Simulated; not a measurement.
**1T-ZrS2 monolayer in a perpendicular field**

Wanted: the out-of-plane response of the 1T-ZrS2 monolayer. A positive field points along +c.

Method: plane-wave DFT, r2SCAN-D4, built-in PAW (set soft_1); PAW set soft_1, in the first sound run; inputs show where later runs differ.

Most raw output is cut from this account.

### 1. Set-up

The cell holds 3 atoms: 2 S and 1 Zr. Its edges and angles: a = 3.680 Å, b = 3.680 Å, c = 37.351 Å, α = 90.0°, β = 90.0°, γ = 120.0°. Vacuum lies along c.

### 2. Relaxing the slab

The starting cell is a guess, so the in-plane lattice and the atoms are relaxed first, with the slab cut off from its images along the normal.

input.yaml reads:

```yaml
crystal:
  lattice:
    - [3.68, 0.0, 0.0]
    - [-1.84, 3.1869734859, 0.0]
    - [0.0, 0.0, 37.3508041319]
  atoms:
    - { symbol: S, position: [0.6666666667, 0.3333333333, 0.4578214686] }
    - { symbol: Zr, position: [0.0, 0.0, 0.5] }
    - { symbol: S, position: [0.3333333333, 0.6666666667, 0.5421785314] }
  periodic: [true, true, false]
kpoints:
  mp_grid: { grid: [12, 12, 1] }
hamiltonian:
  xc: r2scan
  dispersion: d4
  pseudopotentials: { kind: paw, paw: { folder: soft_1 } }
scf:
  occupations: { method: fermi_dirac, width: 0.05 }
  convergence: { dr2_threshold: 1.0e-09 }
relax:
  f_tol: 0.004
  max_steps: 90
  cell: {}
output:
  write_potential: true
  write_density: true
  volumetric_format: npy
```

Launch:

```sh
$ dft run input.yaml --threads 4 --pin off --max-ram 6144MiB --backend cpu --events-out ev --progress --plain --runs-dir out
```

Wall time 29 s (4 threads of Arm Neoverse V2, shared host); peak memory 1.5 GiB.

Step by step:

```
step  energy less that of the first step (eV)  largest force component (eV/Å)  volume (Å³)
   1                                   0.0000                          1.4933       438.05
   2                                  -0.1610                          0.7543       436.49
   3                                  -0.2077                          0.0566       439.80
   4                                  -0.2080                          0.0020       439.38
  5*                                  -0.2081                          0.0020       439.38
```

Relaxation steps marked * repeat the geometry before them on a plane-wave basis chosen anew for their cell, so energy and pressure can jump there.

The run keeps the 12 symmetry operations that it works with, so distortions that break them were not tested.

```
cell as run  before  after  change
      a (Å)   3.680  3.686  +0.2 %
      b (Å)   3.680  3.686  +0.2 %
```

The atoms that moved most (Å, along periodic axes as changes of fractional coordinates times the final cell, across vacuum about the mean position):

```
atom     dx     dy      dz  length
  S1  0.000  0.000   0.138   0.138
  S3  0.000  0.000  -0.138   0.138
```

The relaxed structure:

```xyz
3
Lattice="3.6856 0.0000 0.0000 -1.8428 3.1918 0.0000 0.0000 0.0000 37.3508" Properties=species:S:1:pos:R:3
S     1.8428    1.0639   17.2383
Zr    0.0000    0.0000   18.6754
S     0.0000    2.1279   20.1125
```

The lattice constant a goes from 3.680 to 3.686 Å.

### 3. Atoms held, field 0

A sawtooth potential applies the field, turning back in the middle of the vacuum. With the dipole correction the typed value is the field outside the slab. The induced dipole is small, so the SCF threshold is tight.

The cell differs from the one that the last finished run ended in (c 37.351 → 20.874 Å).

input.yaml reads:

```yaml
crystal:
  lattice:
    - [3.6855733273, 0.0, 0.0]
    - [-1.8427866636, 3.1918001289, 0.0]
    - [0.0, 0.0, 20.8741642621]
  atoms:
    - { symbol: S, position: [0.6666666667, 0.3333333333, 0.431154986] }
    - { symbol: Zr, position: [0.0, 0.0, 0.5] }
    - { symbol: S, position: [0.3333333333, 0.6666666667, 0.568845014] }
kpoints:
  mp_grid: { grid: [18, 18, 1] }
  band_path:
    path: [[0, 0, 0], [0.5, 0, 0], [0.33333333, 0.33333333, 0], [0, 0, 0]]
    npoints: 16
hamiltonian:
  xc: r2scan
  dispersion: d4
  pseudopotentials: { kind: paw, paw: { folder: soft_1 } }
scf:
  occupations: { method: fermi_dirac, width: 0.02585 }
  convergence: { dr2_threshold: 1.0e-10 }
efield:
  axis: 3
  dipole_correction: true
  ramp_position: 0.97
  ramp_width: 0.06
  amplitude: 0
output:
  dos: { projected: true, e_range: [-6, 5] }
  bader: true
  write_potential: true
  write_density: true
  volumetric_format: npy
  elf: true
```

Wall time 20 s (4 threads); peak memory 0.93 GiB.

This step gave:

```yaml
gap_on_the_k_mesh: 1.565 eV
dipole_along_the_normal: -1.01e-6 e·Å
gap_along_the_path: 1.565 eV
smallest_direct_gap_along_the_path: 2.029 eV
ionisation_energy_upper_face: 6.803 eV
electron_affinity_upper_face: 5.238 eV
gap_the_smaller_of_path_and_mesh: 1.565 eV
```

Running mean over a fixed 2.7 Å (it still follows the layers) of the planar mean; the ramp of the sawtooth is left out. The electron's electrostatic potential energy less the Fermi level by z:

z (Å), electron's electrostatic potential energy less the Fermi level (eV) and a bar from the least value:
```
      3.0       6.03 ##############################
      3.5       6.03 ##############################
      4.0       6.03 ##############################
      4.5       6.03 ##############################
      5.0       6.03 ##############################
      5.5       6.03 ##############################
      6.0       6.01 ##############################
      6.5       5.91 ##############################
      7.0       5.41 #############################
      7.5       3.82 #########################
      8.0       1.65 #####################
      8.5      -0.72 ################
      9.0      -3.80 ##########
      9.5      -6.87 ####
     10.0      -8.35 #
     10.5      -8.60 
     11.0      -8.15 #
     11.5      -6.20 #####
     12.0      -2.96 ############
     12.5      -0.08 #################
     13.0       2.22 ######################
     13.5       4.31 ##########################
     14.0       5.62 #############################
     14.5       5.95 ##############################
     15.0       6.02 ##############################
     15.5       6.03 ##############################
     16.0       6.03 ##############################
     16.5       6.03 ##############################
     17.0       6.03 ##############################
     17.5       6.03 ##############################
     18.0       6.03 ##############################
```

The density of states has structure finer than the step of the table below, so its rows give means over 0.25 eV, whole bins alone (the curve runs from -6 to 2.79 eV). Peaks (eV: height): -3.770: 8.69, -3.380: 5.74, -3.190: 8.42, -2.910: 7.72, -2.770: 10.0, -1.890: 8.19, -1.090: 7.24.

The density of states by energy, zero at the Fermi level of the run, which the smearing sets inside the gap; means over each step:

```
energy (eV)  density of states (states/eV a cell)
      -5.25                                     0
      -5.00                                 0.478
      -4.75                                  1.21
      -4.50                                  1.74
      -4.25                                  2.78
      -4.00                                  4.41
      -3.75                                  4.86
      -3.50                                  2.23
      -3.25                                  5.07
      -3.00                                  3.68
      -2.75                                  4.70
      -2.50                                  2.06
      -2.25                                  1.58
      -2.00                                  3.18
      -1.75                                  4.00
      -1.50                                  2.17
      -1.25                                  2.49
      -1.00                                  1.53
      -0.75                                 0.101
      -0.50                                     0
      -0.25                                     0
       0.00                                     0
       0.25                                     0
       0.50                                     0
       0.75                                 0.279
       1.00                                  1.43
       1.25                                  2.22
       1.50                                  2.45
       1.75                                  2.02
       2.00                                  1.18
       2.25                                  1.27
       2.50                                  2.21
```

Projected DOS per atom over height of the atomic layer and energy from the Fermi level. Layers: S Zr S from below.

Ten even steps from '_' (0.00 states/eV) to '@' (2.01 states/eV), each cell a mean:
```
..@@..
__==__
__##__
..@@..
__++__
______
______
______
______
--__--
==__==
%%..%%
--..--
++::++
%%++%%
++++++
%%++%%
++==++
::::::
______
______
______
```
Columns: height of the atomic layer (Å) from 9 to 11.9; rows upwards: energy from the Fermi level (eV) from -5.96 to 2.77.

Electronic bands along the path, in eV, zero at the Fermi level of the run, which the smearing sets inside the gap:

```
  point  band 9  band 10  band 11  band 12  band 13  band 14  band 15  band 16
      Γ   -3.51    -1.54    -0.77    -0.77     1.26     1.26     2.32     4.88
halfway   -3.25    -2.98    -1.61    -1.15     1.15     2.45     2.90     4.24
      M   -3.24    -2.95    -1.88    -1.74     0.80     2.99     3.29     5.23
halfway   -2.93    -2.89    -2.55    -1.95     1.45     2.93     3.00     4.71
      K   -3.86    -2.55    -2.55    -2.30     1.98     2.81     2.81     4.92
halfway   -3.46    -2.73    -2.26    -1.18     1.74     1.99     3.16     4.20
      Γ   -3.51    -1.54    -0.77    -0.77     1.26     1.26     2.32     4.88
```

Electrostatic potential energy in the ca plane at fractional y = 0.000, with atoms of Zr within 0.2 Å of it. With pseudopotentials it is smooth inside the atoms' cores, unlike the true potential.

Ten even steps from '0' (-42 eV) to '9' (4 eV), each cell a mean:
```
99999999999999999999861000168999999999999999
99999999999999999999874000478999999999999999
99999999999999999999887546789999999999999999
99999999999999999999888888888999999999999999
99999999999999999998888888888899999999999999
99999999999999999998888888888899999999999999
99999999999999999999888767888999999999999999
99999999999999999999886313689999999999999999
99999999999999999999862000278999999999999999
99999999999999999999850000168999999999999999
```
Columns run along c (16.0 Å, from fractional 0.08 to 0.85 of the cell; values clipped at the 3rd and 97th percentile), rows up along a (3.7 Å). Atoms in or near the plane, at fractional coordinates: Zr at (0.50, 0.00).

ELF in the ca plane at fractional y = 0.000, with atoms of Zr within 0.2 Å of it. It is the smooth field of the valence electrons, not physical close to the nuclei.

Values, 6 rows by 16 columns, each cell a mean:
```
0.00 0.00 0.00 0.00 0.00 0.00 0.05 0.13 0.63 0.55 0.10 0.03 0.00 0.00 0.00 0.00
0.00 0.00 0.00 0.00 0.00 0.04 0.34 0.52 0.29 0.30 0.55 0.25 0.02 0.00 0.00 0.00
0.00 0.00 0.00 0.00 0.00 0.12 0.60 0.77 0.37 0.50 0.78 0.50 0.06 0.00 0.00 0.00
0.00 0.00 0.00 0.00 0.00 0.10 0.55 0.74 0.30 0.42 0.75 0.45 0.05 0.00 0.00 0.00
0.00 0.00 0.00 0.00 0.00 0.02 0.22 0.36 0.44 0.37 0.39 0.15 0.01 0.00 0.00 0.00
0.00 0.00 0.00 0.00 0.00 0.00 0.03 0.11 0.58 0.56 0.06 0.02 0.00 0.00 0.00 0.00
```
Columns run along c (16.0 Å, from fractional 0.08 to 0.85 of the cell), rows up along a (3.7 Å). Atoms in or near the plane, at fractional coordinates: Zr at (0.50, 0.00).

Valence density in the ca plane at fractional y = 0.000, with atoms of Zr within 0.2 Å of it. It is the smooth field of the valence electrons, not physical close to the nuclei.

Ten steps, logarithmic in the rise over the least value, from '0' (0.0 e/Å³) to '9' (4.1 e/Å³), each cell a mean:
```
00000000000000000011248999742110000000000000
00000000000000000012346888633210000000000000
00000000000000000123344555443321000000000000
00000000000000000134444333444421000000000000
00000000000000001234544333455431000000000000
00000000000000000234444333444431000000000000
00000000000000000123444444444321000000000000
00000000000000000112345776533211000000000000
00000000000000000012247999742110000000000000
00000000000000000011258999842100000000000000
```
Columns run along c (16.0 Å, from fractional 0.08 to 0.85 of the cell), rows up along a (3.7 Å). Atoms in or near the plane, at fractional coordinates: Zr at (0.50, 0.00).

The gap is 1.56 eV, with the valence edge 6.80 eV and the conduction edge 5.24 eV under the upper vacuum level.

### 4. Atoms held, field 0.1 V/Å

Changes to input.yaml since step 3:

```diff
@@ -24,8 +24,6 @@
   dipole_correction: true
-  ramp_position: 0.97
-  ramp_width: 0.06
-  amplitude: 0
+  ramp_position: 0.9401
+  ramp_width: 0.1198
+  amplitude: 0.1
 output:
-  dos: { projected: true, e_range: [-6, 5] }
-  bader: true
   write_potential: true
@@ -33,2 +31 @@
   volumetric_format: npy
-  elf: true
```

It took 15 s on 4 threads; peak memory 0.92 GiB.

The dipole is 0.0301 e·Å, and the gap 1.565 eV.

### 5. Single point, field -0.1 V/Å

Changes to input.yaml since step 4:

```diff
@@ -26,3 +26,3 @@
   ramp_width: 0.1198
-  amplitude: 0.1
+  amplitude: -0.1
 output:
```

It took 16 s on 4 threads; peak memory 0.92 GiB.

The dipole is -0.0301 e·Å, and the gap 1.565 eV.

### 6. Atoms held, field 0.5 V/Å

Changes to input.yaml since step 5:

```diff
@@ -24,5 +24,5 @@
   dipole_correction: true
-  ramp_position: 0.9401
-  ramp_width: 0.1198
-  amplitude: -0.1
+  ramp_position: 0.8619
+  ramp_width: 0.2763
+  amplitude: 0.5
 output:
```

It took 16 s on 4 threads; peak memory 0.93 GiB; 61 s of CPU time.

The dipole is 0.150 e·Å, and the gap 1.566 eV.

### 7. Atoms held, field -0.3 V/Å

Changes to input.yaml since step 6:

```diff
@@ -24,6 +24,8 @@
   dipole_correction: true
-  ramp_position: 0.8619
-  ramp_width: 0.2763
-  amplitude: 0.5
+  ramp_position: 0.9367
+  ramp_width: 0.1266
+  amplitude: -0.3
 output:
+  dos: { projected: true, e_range: [-6, 5] }
+  bader: true
   write_potential: true
@@ -31 +33,2 @@
   volumetric_format: npy
+  elf: true
```

Elapsed: 22 s, on 4 threads; peak memory 0.93 GiB.

The dipole is -0.0902 e·Å, and the gap 1.565 eV.

### 8. Response, atoms held

This step: plane-wave DFT, r2SCAN-D4, built-in PAW (set soft_1); response to a field along the normal, atoms held; PAW set soft_1.

The dipoles give the slope, and the difference of two potentials shows where the field is screened.

This step gave:

```yaml
equivalent_conductor_thickness_p_eps_0ae: 4.626 Å
distance_between_the_outer_atoms: 2.874 Å
```

Dipole of the cell against applied field:

```
applied field (V/Å)  dipole of the cell (e·Å)
             -0.300                   -0.0902
             -0.100                   -0.0301
              0.000                   -1.0e-6
              0.100                    0.0301
              0.500                     0.150
```

Local field over the applied field, running mean. From the potentials at -0.1 and 0.1 V/Å; running mean over 2.5 Å. Table of local field over applied field by z:

```
z (Å)  local field over applied field
  4.5                           1.000
  5.0                           0.998
  5.5                           0.994
  6.0                           0.980
  6.5                           0.940
  7.0                           0.848
  7.5                           0.698
  8.0                           0.522
  8.5                           0.347
  9.0                           0.202
  9.5                           0.114
 10.0                          0.0789
 10.5                          0.0710
 11.0                          0.0845
 11.5                           0.130
 12.0                           0.233
 12.5                           0.390
 13.0                           0.567
 13.5                           0.740
 14.0                           0.878
 14.5                           0.954
 15.0                           0.985
 15.5                           0.996
 16.0                           0.999
 16.5                           1.000
```

Electrons, planar mean, per unit field. The induced electron density by z:

```
z (Å)  induced electron density (e/Å³ per V/Å)
 4.04                                   5.0e-7
 4.44                                   1.4e-6
 4.70                                   2.7e-6
 5.09                                   7.6e-6
 5.48                                   2.1e-5
 5.74                                   4.1e-5
 6.13                                   1.1e-4
 6.52                                   2.8e-4
 6.78                                   5.1e-4
 7.18                                  0.00118
 7.44                                  0.00190
 7.83                                  0.00323
 8.22                                  0.00372
 8.48                                  0.00277
 8.87                                   8.5e-4
 9.26                                   6.0e-4
 9.52                                   2.4e-4
 9.92                                  -6.4e-4
10.31                                  -2.1e-4
10.57                                   2.1e-4
10.96                                   6.4e-4
11.35                                  -2.4e-4
11.61                                  -6.0e-4
12.00                                  -8.5e-4
12.39                                 -0.00277
12.65                                 -0.00372
13.05                                 -0.00323
13.44                                 -0.00190
13.70                                 -0.00118
14.09                                  -5.1e-4
14.35                                  -2.8e-4
14.74                                  -1.1e-4
15.13                                  -4.1e-5
15.39                                  -2.1e-5
15.79                                  -7.6e-6
16.18                                  -2.7e-6
16.44                                  -1.4e-6
16.83                                  -5.0e-7
```

The smaller of the gaps on the path and on the k-mesh, counted as 0 under 0.03 eV. The gap stays at 1.57 eV for applied field from -0.3 to 0.5 V/Å.

By hand: between -0.1 and 0.1 V/Å the dipole changes by 0.06015 e·Å, a slope of 0.3008 e·Å²/V. A perfect conductor of thickness t has p = ε₀AEt, so t = 180.95 × 0.3008 / 11.764 = 4.63 Å (e/ε₀ = 180.95 V·Å, A in Å²).

The induced dipole is that of a conductor 4.63 Å thick.

### 9. Relaxing in the field, field 0.1 V/Å

This step: plane-wave DFT, r2SCAN-D4, built-in PAW (set soft_1); PAW set soft_1.

Now the atoms may follow the field. A weak field makes forces of meV/Å to tens of meV/Å, so the force tolerance is set well below the usual one.

input.yaml, the sections that differ from step 7:

```yaml
kpoints:
  mp_grid: { grid: [12, 12, 1] }
efield:
  axis: 3
  dipole_correction: true
  ramp_position: 0.9401
  ramp_width: 0.1198
  amplitude: 0.1
relax:
  f_tol: 0.001
  max_steps: 60
output:
  write_potential: true
  write_density: true
  volumetric_format: npy
# crystal, hamiltonian, scf: as in step 7
```

Elapsed: 16 s, on 4 threads; peak memory 0.9 GiB; 60 s of CPU time.

No atom moved by 0.005 Å in the relaxation.

Numbers from this step:

```
dipole along the normal : 0.03126 e·Å
```

The relaxation took 3 steps and lowered the energy by 6.0e-5 eV; the largest force on the free atoms ends at 1.8e-4 eV/Å.

The dipole is 0.0313 e·Å, and the gap on the mesh 1.565 eV.

### 10. Relaxing in the field, field -0.1 V/Å

The opposite sign, again from the field-free geometry; the difference of the two cancels what relaxes without a field.

Changes to input.yaml since step 9:

```diff
@@ -23,3 +23,3 @@
   ramp_width: 0.1198
-  amplitude: 0.1
+  amplitude: -0.1
 relax:
```

Wall time 16 s (4 threads); peak memory 0.91 GiB.

Hardly anything moved in the relaxation; the energy changed by under 0.2 meV an atom.

Numbers from this step:

```
dipole along the normal : -0.03126 e·Å
```

The relaxation took 3 steps and lowered the energy by 6.0e-5 eV; the largest force on the free atoms ends at 1.8e-4 eV/Å.

The dipole is -0.0313 e·Å, and the gap on the mesh 1.565 eV.

(Continued in part 2 of 2.)

[Logs are printed without paths, hosts, clocks, repeated set-up lines and the standing remarks that a program may print on its own settings, such as how far it seeks lower states.]

[Hosts, paths, dates, database ids (printed as entryN), source tags and the programs' standing remarks are cut or masked in the printed files.]

[Maps of the electrostatic potential energy from the program leave out the sawtooth potential of an applied field or a dipole correction, so their vacuum need not be flat; planar profiles and work functions include it.]
